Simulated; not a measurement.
# Gaps and forces of random alloy of the monoclinic HfO2-TiO2 line, x = 0.5 (96 atoms) up the ladder of functionals, part 2 of 3

Wanted: a ladder of functionals for random alloy of the monoclinic HfO2-TiO2 line, x = 0.5 (96 atoms) at one geometry.

Kohn-Sham DFT, PBE, PAW (set soft_2), plane waves.

The cell: 16 Ti, 16 Hf and 64 O. The host structure and its lattice constant were typed by rule, without a check against the phase diagram. Only the Γ point is sampled, in a cell whose shortest periodic width is 10 Å. Spin–orbit coupling is left out.

So far. Step 2 (Plane-wave single point): The r.m.s. force component of 0.84 eV/Å and the pressure of 3.6 GPa set the scale for the differences below.

**3. Functional HSE06**

HSE06 mixes in a quarter of exact exchange at short range, which counters self-interaction, at a higher cost.

This step: Kohn-Sham DFT, HSE06, PAW (set soft_2), plane waves.

input.yaml reads:

```yaml
crystal:
  lattice:
    - [10.023, 0.0, 0.0]
    - [0.0, 10.1205, 0.0]
    - [-1.73006, 0.0, 10.22872]
  atoms:
    [... the 96 atom lines of step 2 ...]
kpoints:
  mp_grid: { grid: [1, 1, 1] }
hamiltonian:
  xc: hse06
scf:
  occupations: { method: gaussian, width: 0.05 }
output:
  forces: true
  stress: true
  populations: true
  dos:
    method: { smearing: { sigma: 0.08 } }
    de: 0.1
    projected: { site_lists: { Hf: [Hf], O: [O], Ti: [Ti] } }
  eigenvalues: true
```

Started as:

```sh
dft run input.yaml --threads 4 --pin off --max-ram 8192MiB --backend cpu --events-out ev --progress --plain --runs-dir out
```

Log:

```text
Warning: output.stress: scf.convergence.dr2_threshold = 1e-7 eV (the SCF's general default) is looser than the 1.6e-9 eV advised for a printed stress (1e-10 eV for each atom of the cell: 96, of which 16 are counted). What an SCF threshold leaves in a stress goes as its square root, and in the free energy as the threshold itself, and one threshold admits the most on a small cell: [...]
Warning: output.stress: scf.exx.energy_threshold = 1e-6 eV is looser than the 1.6e-7 eV advised for a stress under a hybrid functional (1e-8 eV for each atom of the cell: 96, of which 16 are counted). Every SCF of the exchange loop can meet its threshold on dr2 while the loop round them stops early: [...]
exact exchange: scf.exx.singularity resolves to wigner_seitz, which cuts the screened interaction at the faces of the exchange supercell's Wigner-Seitz cell, so that each pair interacts once, at the shortest of its separations (the periodic images that this leaves out come, [...]
[...]
Crystal: 96 atoms, lattice volume = 1037.579 Å³
Basis set: ecut = 420 eV, 20281 PW (Γ), exchange–correlation on 144×144×144 points (8 copies of the dense FFT grid, shifted against one another)
Bands: 596, of which v1, the nominal top of the filled ones, is band 496 counted from 1 (495 counted from 0)
Symmetry: 1 space group operations
[...]
k-points: 1
[...]
SCF iter   1: F=—  HF=-327995.754905 eV  |F-HF|=—  |Δ(HF+E_count)|=         —  Δρ=5.82e-3  dr2=3.21e-1  ethr=1.77e-3  ⟨swp⟩=5.0  Hψ=2362  notcnv=0
[...]
SCF iter   5: F=—  HF=-327995.757788 eV  |F-HF|=—  |Δ(HF+E_count)|=   2.57e-3  Δρ=5.61e-4  dr2=2.99e-3  ethr=3.00e-7  ⟨swp⟩=3.0  Hψ=2253  notcnv=0
SCF iter   6: F=-327995.757800 eV  HF=-327995.757863 eV  |F-HF|=6.27e-5  |Δ(HF+E_count)|=   7.48e-5  Δρ=2.26e-4  dr2=3.67e-4  ethr=3.00e-7  ⟨swp⟩=3.0  Hψ=1238  notcnv=0
SCF 1 stopped early in 6 iterations: F = -327995.757800 eV  dr2 = 3.67e-4
[...]
Exchange kernel: α = 0.2500, screened, ω = 0.2079 Å⁻¹, Wigner–Seitz truncation, v(0) = 912.8843 eV·Å³, q-mesh 1×1×1, nearest image of the exchange supercell L = 10.02 Å, pair-density grid 50×50×54, without the augmentation charges, whose exchange is taken in its separable form (sized by the pseudopotential files, [...]
Frozen-core exchange: fock
SCF iter   1: F=—  HF=-327988.669235 eV  |F-HF|=—  |Δ(HF+E_count)|=         —  Δρ=3.23e-2  dr2=1.70e1  ethr=3.70e-7  ⟨swp⟩=7.0  Hψ=3281  notcnv=0
[...]
SCF iter  10: F=—  HF=-327984.782564 eV  |F-HF|=—  |Δ(HF+E_count)|=   9.68e-4  Δρ=2.47e-4  dr2=8.62e-4  ethr=2.19e-8  ⟨swp⟩=9.0  Hψ=1581  notcnv=0  defer=6
SCF iter  11: F=-327984.782362 eV  HF=-327984.782404 eV  |F-HF|=4.11e-5  |Δ(HF+E_count)|=   1.60e-4  Δρ=6.39e-5  dr2=7.90e-5  ethr=2.19e-8  ⟨swp⟩=3.0  Hψ=1357  notcnv=0
SCF 2 stopped early in 11 iterations: F = -327984.782362 eV  dr2 = 7.90e-5
  Residual-converged pass: ⟨swp⟩=4.0  Hψ=1746  notcnv=0  max |occ|·‖R‖ = 5.5e-6 eV (tolerance 6.7e-6 eV)  dr2=7.89e-5  dr2_onsite=5.66e-6  max |Δocc| = 0.0e0
[...]
hybrid outer 1: dexx = +7.615e-1 eV, tail = 8.92e-3 eV
[...]
Frozen-core exchange: fock
SCF iter   1: F=—  HF=-327984.753452 eV  |F-HF|=—  |Δ(HF+E_count)|=         —  Δρ=1.26e-4  dr2=1.11e-4  ethr=4.49e-6  ⟨swp⟩=9.0  Hψ=1209  notcnv=0
[...]
SCF iter   9: F=—  HF=-327984.753583 eV  |F-HF|=—  |Δ(HF+E_count)|=  5.82e-10  Δρ=3.38e-7  dr2=4.35e-8  ethr=1.26e-11 (applied; sched 1.00e-12)  ⟨swp⟩=2.0  Hψ=1092  notcnv=0
SCF iter  10: F=-327984.753583 eV  HF=-327984.753583 eV  |F-HF|=9.85e-8  |Δ(HF+E_count)|=   2.89e-7  Δρ=2.65e-6  dr2=1.03e-7  ethr=7.30e-12 (applied; sched 1.00e-12)  ⟨swp⟩=4.0  Hψ=1380  notcnv=0
SCF 3 stopped early in 10 iterations: F = -327984.753583 eV  dr2 = 1.03e-7
[...]
hybrid outer 2: dexx = +7.993e-5 eV, tail = 1.69e-6 eV, Δε = 7.21e-3 eV (about 1.93e-4 eV left of the loop's levels), ΔF = 1.85e-2 eV/Å (tail 2.91e-3)
[...]
Frozen-core exchange: fock
SCF iter   1: F=—  HF=-327984.753573 eV  |F-HF|=—  |Δ(HF+E_count)|=         —  Δρ=3.17e-6  dr2=1.05e-7  ethr=8.51e-10  ⟨swp⟩=20.0  Hψ=1491  notcnv=1
[...]
SCF iter   4: F=-327984.753573 eV  HF=-327984.753573 eV  |F-HF|=8.03e-9  |Δ(HF+E_count)|=   5.30e-8  Δρ=8.43e-7  dr2=8.23e-9  ethr=7.82e-12 (applied; sched 1.00e-12)  ⟨swp⟩=3.0  Hψ=1176  notcnv=0
SCF 4 converged in 4 iterations: F = -327984.753573 eV  dr2 = 8.23e-9
[...]
hybrid SCF converged: 3 outer / 25 inner (+6 warm-up), last move |dexx| = 5.92e-8 eV, tail = 2.42e-8 eV
Stability not checked: this state was not tested for a lower state beside it, because the functional holds exact exchange (a hybrid, or Hartree-Fock), whose exchange loop this test does not read (fock_operator; see scf.lower_state_search)
Free energy (F): -327984.753573 eV
Frozen-core exchange: fock
[...]
Internal energy: -327984.753573 eV  (E = F + TS)
E sigma→0 (E₀):  -327984.753573 eV
Fermi energy:    12.839307 eV
[...]
Σ components = -327984.753573   (vs F -327984.753573, Δ=0.00e0)
--- Forces (eV/Å), atoms counted from 1 ---
  atom   1  Ti    -0.68043665     0.73132797     0.24052500
  atom   2  Hf     0.54727454    -0.94193569     1.07224746
  atom   3  Hf    -1.24866296     0.30177937    -0.50448721
  atom   4  Hf     1.11412650    -0.96293968     1.33405127
[...]
atom  96  O     -0.08048464    -1.42398131    -0.38041657
  max |Σ_I F_I| component: 6.89e-5 eV/Å
--- Stress (GPa, compression-positive) ---
       -3.901944      -0.079123       0.296913
       -0.079123      -3.891478       0.164479
        0.296913       0.164479      -3.164756
  P = ⅓ Tr σ = -3.6527 GPa (-36.527 kbar)
--- Band table (eV) ---
[...]
--- Löwdin populations: 96 sites ---
  site symbol       q [e]
     0     Ti     10.3999
     1     Hf     24.5054
     2     Hf     24.5115
[...]
95      O      6.7516
  spilling = 0.003356 (of n_electrons = 992.000000)
```

The job ended after 5.7 min (4 threads of Intel Xeon 6975P-C (Granite Rapids), shared host; peak memory 4.9 GiB).

The program notes that the exchange threshold is loose for the stress and the SCF threshold is loose for the stress.

Forces differ from the reference by 122 meV/Å r.m.s., 14 % of their size; the pressure by -7.2 GPa and the gap by +1.5 eV. It took 5.7 min and 31 cycles; the reference's time can't be set against it, since the two runs asked for unlike analyses.

Read from the output:

```yaml
free_energy: -327984.7536 eV
free_energy_per_atom: -3416.5078 eV/atom
scf_cycles: 31
pressure: -3.653 GPa
r_m_s_force_component: 0.9056 eV/Å
longest_force: 3.155 eV/Å
fermi_energy: 12.84 eV
spacing_of_highest_filled_and_lowest_empty_level: 3.575 eV
spilling_of_the_projection: 0.003356
```

Length of the force by element and coordination:

| element | coordination | atoms | mean length of the force (eV/Å) | spread | least | most |
| --- | --- | --- | --- | --- | --- | --- |
| Hf | all | 16 | 1.15 | 0.352 | 0.617 | 1.99 |
| O | all | 64 | 1.60 | 0.746 | 0.229 | 3.15 |
| O | 3 | 32 | 1.95 | 0.749 | 0.229 | 3.15 |
| O | 4 | 32 | 1.24 | 0.547 | 0.323 | 2.17 |
| Ti | all | 16 | 0.888 | 0.341 | 0.0375 | 1.49 |

Löwdin charges by element and coordination (they lack the spilled electrons, 0.035 e an atom on average):

| element | coordination | atoms | mean charge (e) | spread | least | most |
| --- | --- | --- | --- | --- | --- | --- |
| Hf | all | 16 | 1.50 | 0.008 | 1.48 | 1.51 |
| O | all | 64 | -0.721 | 0.0296 | -0.781 | -0.674 |
| O | 3 | 32 | -0.695 | 0.0086 | -0.711 | -0.674 |
| O | 4 | 32 | -0.748 | 0.0157 | -0.781 | -0.718 |
| Ti | all | 16 | 1.60 | 0.0056 | 1.59 | 1.61 |

Density of states as counts of states in windows of 1 eV (from the Fermi level), total and the larger projections:

| from (eV) | to (eV) | total | O p | Ti d | Hf d |
| --- | --- | --- | --- | --- | --- |
| -14 | -13 | 15.7 | 0.1 | 0.0 | 0.0 |
| -13 | -9 | 0.0 | 0.0 | 0.0 | 0.0 |
| -9 | -8 | 0.2 | 0.1 | 0.0 | 0.0 |
| -8 | -7 | 24.4 | 17.7 | 1.6 | 3.4 |
| -7 | -6 | 80.1 | 58.8 | 8.2 | 9.3 |
| -6 | -5 | 56.6 | 43.7 | 5.5 | 4.2 |
| -5 | -4 | 73.9 | 61.2 | 5.7 | 3.8 |
| -4 | -3 | 76.6 | 66.0 | 5.0 | 3.2 |
| -3 | -2 | 67.4 | 61.8 | 2.6 | 1.4 |
| -2 | -1 | 4.8 | 4.6 | 0.0 | 0.0 |
| -1 | 1 | 0.0 | 0.0 | 0.0 | 0.0 |
| 1 | 2 | 9.7 | 0.6 | 8.8 | 0.2 |
| 2 | 3 | 66.8 | 7.0 | 56.3 | 1.4 |
| 3 | 4 | 44.2 | 7.3 | 32.0 | 1.8 |
| 4 | 5 | 37.5 | 8.3 | 22.8 | 4.1 |

The curve was stored every 0.10 eV, coarse against its broadening of 0.08 eV, so these counts are rough.

Between -26 and -14 eV lie 336 more states.

The stored curve holds about 736 of the 992 electrons; the rest, give or take the few that broadening carries across the Fermi level, lie in deeper levels below its range.

The levels nearest the highest filled one (over half full), pooled over k-points and spins:

| level less the highest filled one (eV) | occupation |
| --- | --- |
| -0.458 | 2 |
| -0.453 | 2 |
| -0.430 | 2 |
| -0.166 | 2 |
| -0.134 | 2 |
| 0 | 2 |
| 3.58 | 0 |
| 3.64 | 0 |
| 3.72 | 0 |
| 3.76 | 0 |
| 3.79 | 0 |
| 3.87 | 0 |

**4. Functional r2SCAN (500 eV)**

The meta-GGA r2SCAN uses the kinetic energy density as well as the density and its gradient. Besides, the cutoff goes from 420 to 500 eV.

This step: Kohn-Sham DFT, r2SCAN, PAW (set soft_2), plane waves.

Edit input.yaml of step 3 so:

```diff
@@ -10,3 +10,3 @@
 hamiltonian:
-  xc: hse06
+  xc: r2scan
 scf:
```

Log:

```text
[...]
Crystal: 96 atoms, lattice volume = 1037.579 Å³
Basis set: ecut = 500 eV, 26349 PW (Γ), exchange–correlation on 300×300×320 points (64 copies of the dense FFT grid, shifted against one another)
Bands: 596, of which v1, the nominal top of the filled ones, is band 496 counted from 1 (495 counted from 0)
Symmetry: 1 space group operations
[...]
k-points: 1
[...]
SCF iter   1: F=—  HF=-328352.787068 eV  |F-HF|=—  |Δ(HF+E_count)|=         —  Δρ=2.21e-2  dr2=6.72e0  dr2_τ=6.33e0  ethr=1.77e-3  ⟨swp⟩=6.0  Hψ=1913  notcnv=0  defer=39
[...]
SCF iter  11: F=—  HF=-328353.840927 eV  |F-HF|=—  |Δ(HF+E_count)|=   4.06e-8  Δρ=3.75e-6  dr2=1.54e-7  dr2_τ=1.77e-8  ethr=1.01e-11  ⟨swp⟩=10.0  Hψ=2689  notcnv=0
SCF iter  12: F=-328353.840927 eV  HF=-328353.840927 eV  |F-HF|=4.25e-9  |Δ(HF+E_count)|=   1.25e-8  Δρ=1.22e-6  dr2=1.65e-8  dr2_τ=1.85e-9  ethr=1.01e-11  ⟨swp⟩=3.0  Hψ=1589  notcnv=0
SCF 1 converged in 12 iterations: F = -328353.840927 eV  dr2 = 1.65e-8
[...]
SCF converged after 12 iterations
Free energy (F): -328353.840927 eV
[...]
Internal energy: -328353.840927 eV  (E = F + TS)
E sigma→0 (E₀):  -328353.840927 eV
Fermi energy:    12.904200 eV
[...]
Σ components = -328353.840927   (vs F -328353.840927, Δ=0.00e0)
--- Forces (eV/Å), atoms counted from 1 ---
  atom   1  Ti    -0.59376067     0.67422233     0.35439152
  atom   2  Hf     0.49105136    -0.93478772     1.00181048
  atom   3  Hf    -1.27136299     0.32308599    -0.53900632
  atom   4  Hf     1.12793012    -0.96675882     1.36842633
[...]
atom  96  O     -0.14765740    -1.27804069    -0.38337807
  max |Σ_I F_I| component: 5.44e-5 eV/Å
--- Stress (GPa, compression-positive) ---
       -2.427731      -0.066098       0.516801
       -0.066097      -2.400440       0.151182
        0.516803       0.151181      -1.431185
  P = ⅓ Tr σ = -2.0865 GPa (-20.865 kbar)
--- Band table (eV) ---
[...]
--- Löwdin populations: 96 sites ---
  site symbol       q [e]
     0     Ti     10.4972
     1     Hf     24.5525
     2     Hf     24.5585
[...]
95      O      6.7225
  spilling = 0.002988 (of n_electrons = 992.000000)
```

Wall time 34 s (4 threads); peak memory 3.5 GiB; 2.1 min of CPU time.

Forces differ from the reference by 37 meV/Å r.m.s., 4.4 % of their size; the pressure by -5.6 GPa and the gap by +0.32 eV. It took 34 s and 12 cycles; the reference's time can't be set against it, since the two runs asked for unlike analyses.

**5. Functional LDA**

LDA has no gradient correction and tends to overbind.

This step: Kohn-Sham DFT, LDA, PAW (set soft_2), plane waves.

Edit input.yaml of step 4 so:

```diff
@@ -10,3 +10,3 @@
 hamiltonian:
-  xc: r2scan
+  xc: lda
 scf:
```

Log:

```text
[...]
Crystal: 96 atoms, lattice volume = 1037.579 Å³
Basis set: ecut = 420 eV, 20281 PW (Γ)
Bands: 596, of which v1, the nominal top of the filled ones, is band 496 counted from 1 (495 counted from 0)
Symmetry: 1 space group operations
[...]
k-points: 1
[...]
SCF iter   1: F=—  HF=-322525.472478 eV  |F-HF|=—  |Δ(HF+E_count)|=         —  Δρ=2.49e-2  dr2=6.19e0  ethr=1.77e-3  ⟨swp⟩=5.0  Hψ=1903  notcnv=0  defer=48
[...]
SCF iter  12: F=—  HF=-322524.209033 eV  |F-HF|=—  |Δ(HF+E_count)|=   4.83e-8  Δρ=3.16e-6  dr2=1.20e-7  ethr=5.62e-11  ⟨swp⟩=2.0  Hψ=961  notcnv=0  defer=94
SCF iter  13: F=-322524.209033 eV  HF=-322524.209033 eV  |F-HF|=1.66e-8  |Δ(HF+E_count)|=   6.75e-9  Δρ=1.69e-6  dr2=2.97e-8  ethr=1.01e-11  ⟨swp⟩=9.0  Hψ=2276  notcnv=0
SCF 1 converged in 13 iterations: F = -322524.209033 eV  dr2 = 2.97e-8
[...]
SCF converged after 13 iterations
Free energy (F): -322524.209033 eV
[...]
Internal energy: -322524.209033 eV  (E = F + TS)
E sigma→0 (E₀):  -322524.209033 eV
Fermi energy:    12.669217 eV
[...]
Σ components = -322524.209033   (vs F -322524.209033, Δ=0.00e0)
--- Forces (eV/Å), atoms counted from 1 ---
  atom   1  Ti    -0.55349417     0.70803497     0.31324106
  atom   2  Hf     0.40978101    -0.77853167     0.96379890
  atom   3  Hf    -1.20430609     0.21647949    -0.46488288
  atom   4  Hf     1.07608551    -0.99406381     1.25211882
[...]
atom  96  O     -0.04336938    -1.16651476    -0.35680042
  max |Σ_I F_I| component: 1.85e-5 eV/Å
--- Stress (GPa, compression-positive) ---
      -10.634455      -0.059691      -0.274206
       -0.059691     -10.646096       0.138437
       -0.274206       0.138437      -9.616368
  P = ⅓ Tr σ = -10.2990 GPa (-102.990 kbar)
--- Band table (eV) ---
[...]
--- Löwdin populations: 96 sites ---
  site symbol       q [e]
     0     Ti     10.6330
     1     Hf     24.7052
     2     Hf     24.7111
[...]
95      O      6.6494
  spilling = 0.002987 (of n_electrons = 992.000000)
```

The job ended after 17 s (4 threads; peak memory 1.8 GiB).

Forces differ from the reference by 94 meV/Å r.m.s., 11 % of their size; the pressure by -14 GPa and the gap by -0.077 eV.

**6. Functional PBEsol**

PBEsol restores the gradient expansion of exchange for slowly varying densities and usually gives shorter bonds in solids than PBE.

This step: Kohn-Sham DFT, PBEsol, PAW (set soft_2), plane waves.

Edit input.yaml of step 5 so:

```diff
@@ -10,3 +10,3 @@
 hamiltonian:
-  xc: lda
+  xc: pbesol
 scf:
```

Log:

```text
[...]
Crystal: 96 atoms, lattice volume = 1037.579 Å³
Basis set: ecut = 420 eV, 20281 PW (Γ), exchange–correlation on 144×144×144 points (8 copies of the dense FFT grid, shifted against one another)
Bands: 596, of which v1, the nominal top of the filled ones, is band 496 counted from 1 (495 counted from 0)
Symmetry: 1 space group operations
[...]
k-points: 1
[...]
SCF iter   1: F=—  HF=-325193.512350 eV  |F-HF|=—  |Δ(HF+E_count)|=         —  Δρ=2.16e-2  dr2=4.23e0  ethr=1.77e-3  ⟨swp⟩=5.0  Hψ=1908  notcnv=0  defer=43
[...]
SCF iter  11: F=—  HF=-325192.630457 eV  |F-HF|=—  |Δ(HF+E_count)|=   1.38e-7  Δρ=6.69e-6  dr2=5.37e-7  ethr=1.43e-10  ⟨swp⟩=2.0  Hψ=969  notcnv=0  defer=94
SCF iter  12: F=-325192.630457 eV  HF=-325192.630457 eV  |F-HF|=2.61e-8  |Δ(HF+E_count)|=   2.38e-8  Δρ=2.58e-6  dr2=8.44e-8  ethr=1.01e-11  ⟨swp⟩=9.0  Hψ=2479  notcnv=0
SCF 1 converged in 12 iterations: F = -325192.630457 eV  dr2 = 8.44e-8
[...]
SCF converged after 12 iterations
Free energy (F): -325192.630457 eV
[...]
Internal energy: -325192.630457 eV  (E = F + TS)
E sigma→0 (E₀):  -325192.630457 eV
Fermi energy:    12.945527 eV
[...]
Σ components = -325192.630457   (vs F -325192.630457, Δ=0.00e0)
--- Forces (eV/Å), atoms counted from 1 ---
  atom   1  Ti    -0.53495262     0.68840765     0.34307635
  atom   2  Hf     0.38455597    -0.84031211     0.94362201
  atom   3  Hf    -1.29193313     0.26613651    -0.51309352
  atom   4  Hf     1.13991412    -0.96299921     1.30936000
[...]
atom  96  O     -0.11868452    -1.21808275    -0.35459484
  max |Σ_I F_I| component: 2.49e-5 eV/Å
--- Stress (GPa, compression-positive) ---
       -4.323614      -0.065058       0.136397
       -0.065058      -4.172120       0.137341
        0.136397       0.137341      -3.376623
  P = ⅓ Tr σ = -3.9575 GPa (-39.575 kbar)
--- Band table (eV) ---
[...]
--- Löwdin populations: 96 sites ---
  site symbol       q [e]
     0     Ti     10.6110
     1     Hf     24.6808
     2     Hf     24.6867
[...]
95      O      6.6609
  spilling = 0.003002 (of n_electrons = 992.000000)
```

Run time: 20 s. Hardware: 4 threads; peak memory 1.9 GiB; 69 s of CPU time.

Forces differ from the reference by 50 meV/Å r.m.s., 6.0 % of their size; the pressure by -7.5 GPa and the gap by -0.026 eV.

(Continued in part 3 of 3.)

[Logs are printed without paths, hosts, clocks, repeated set-up lines and the standing remarks that a program may print on its own settings, such as how far it seeks lower states.]

[Hosts, paths, dates, database ids (printed as entryN), source tags and the programs' standing remarks are cut or masked in the printed files.]
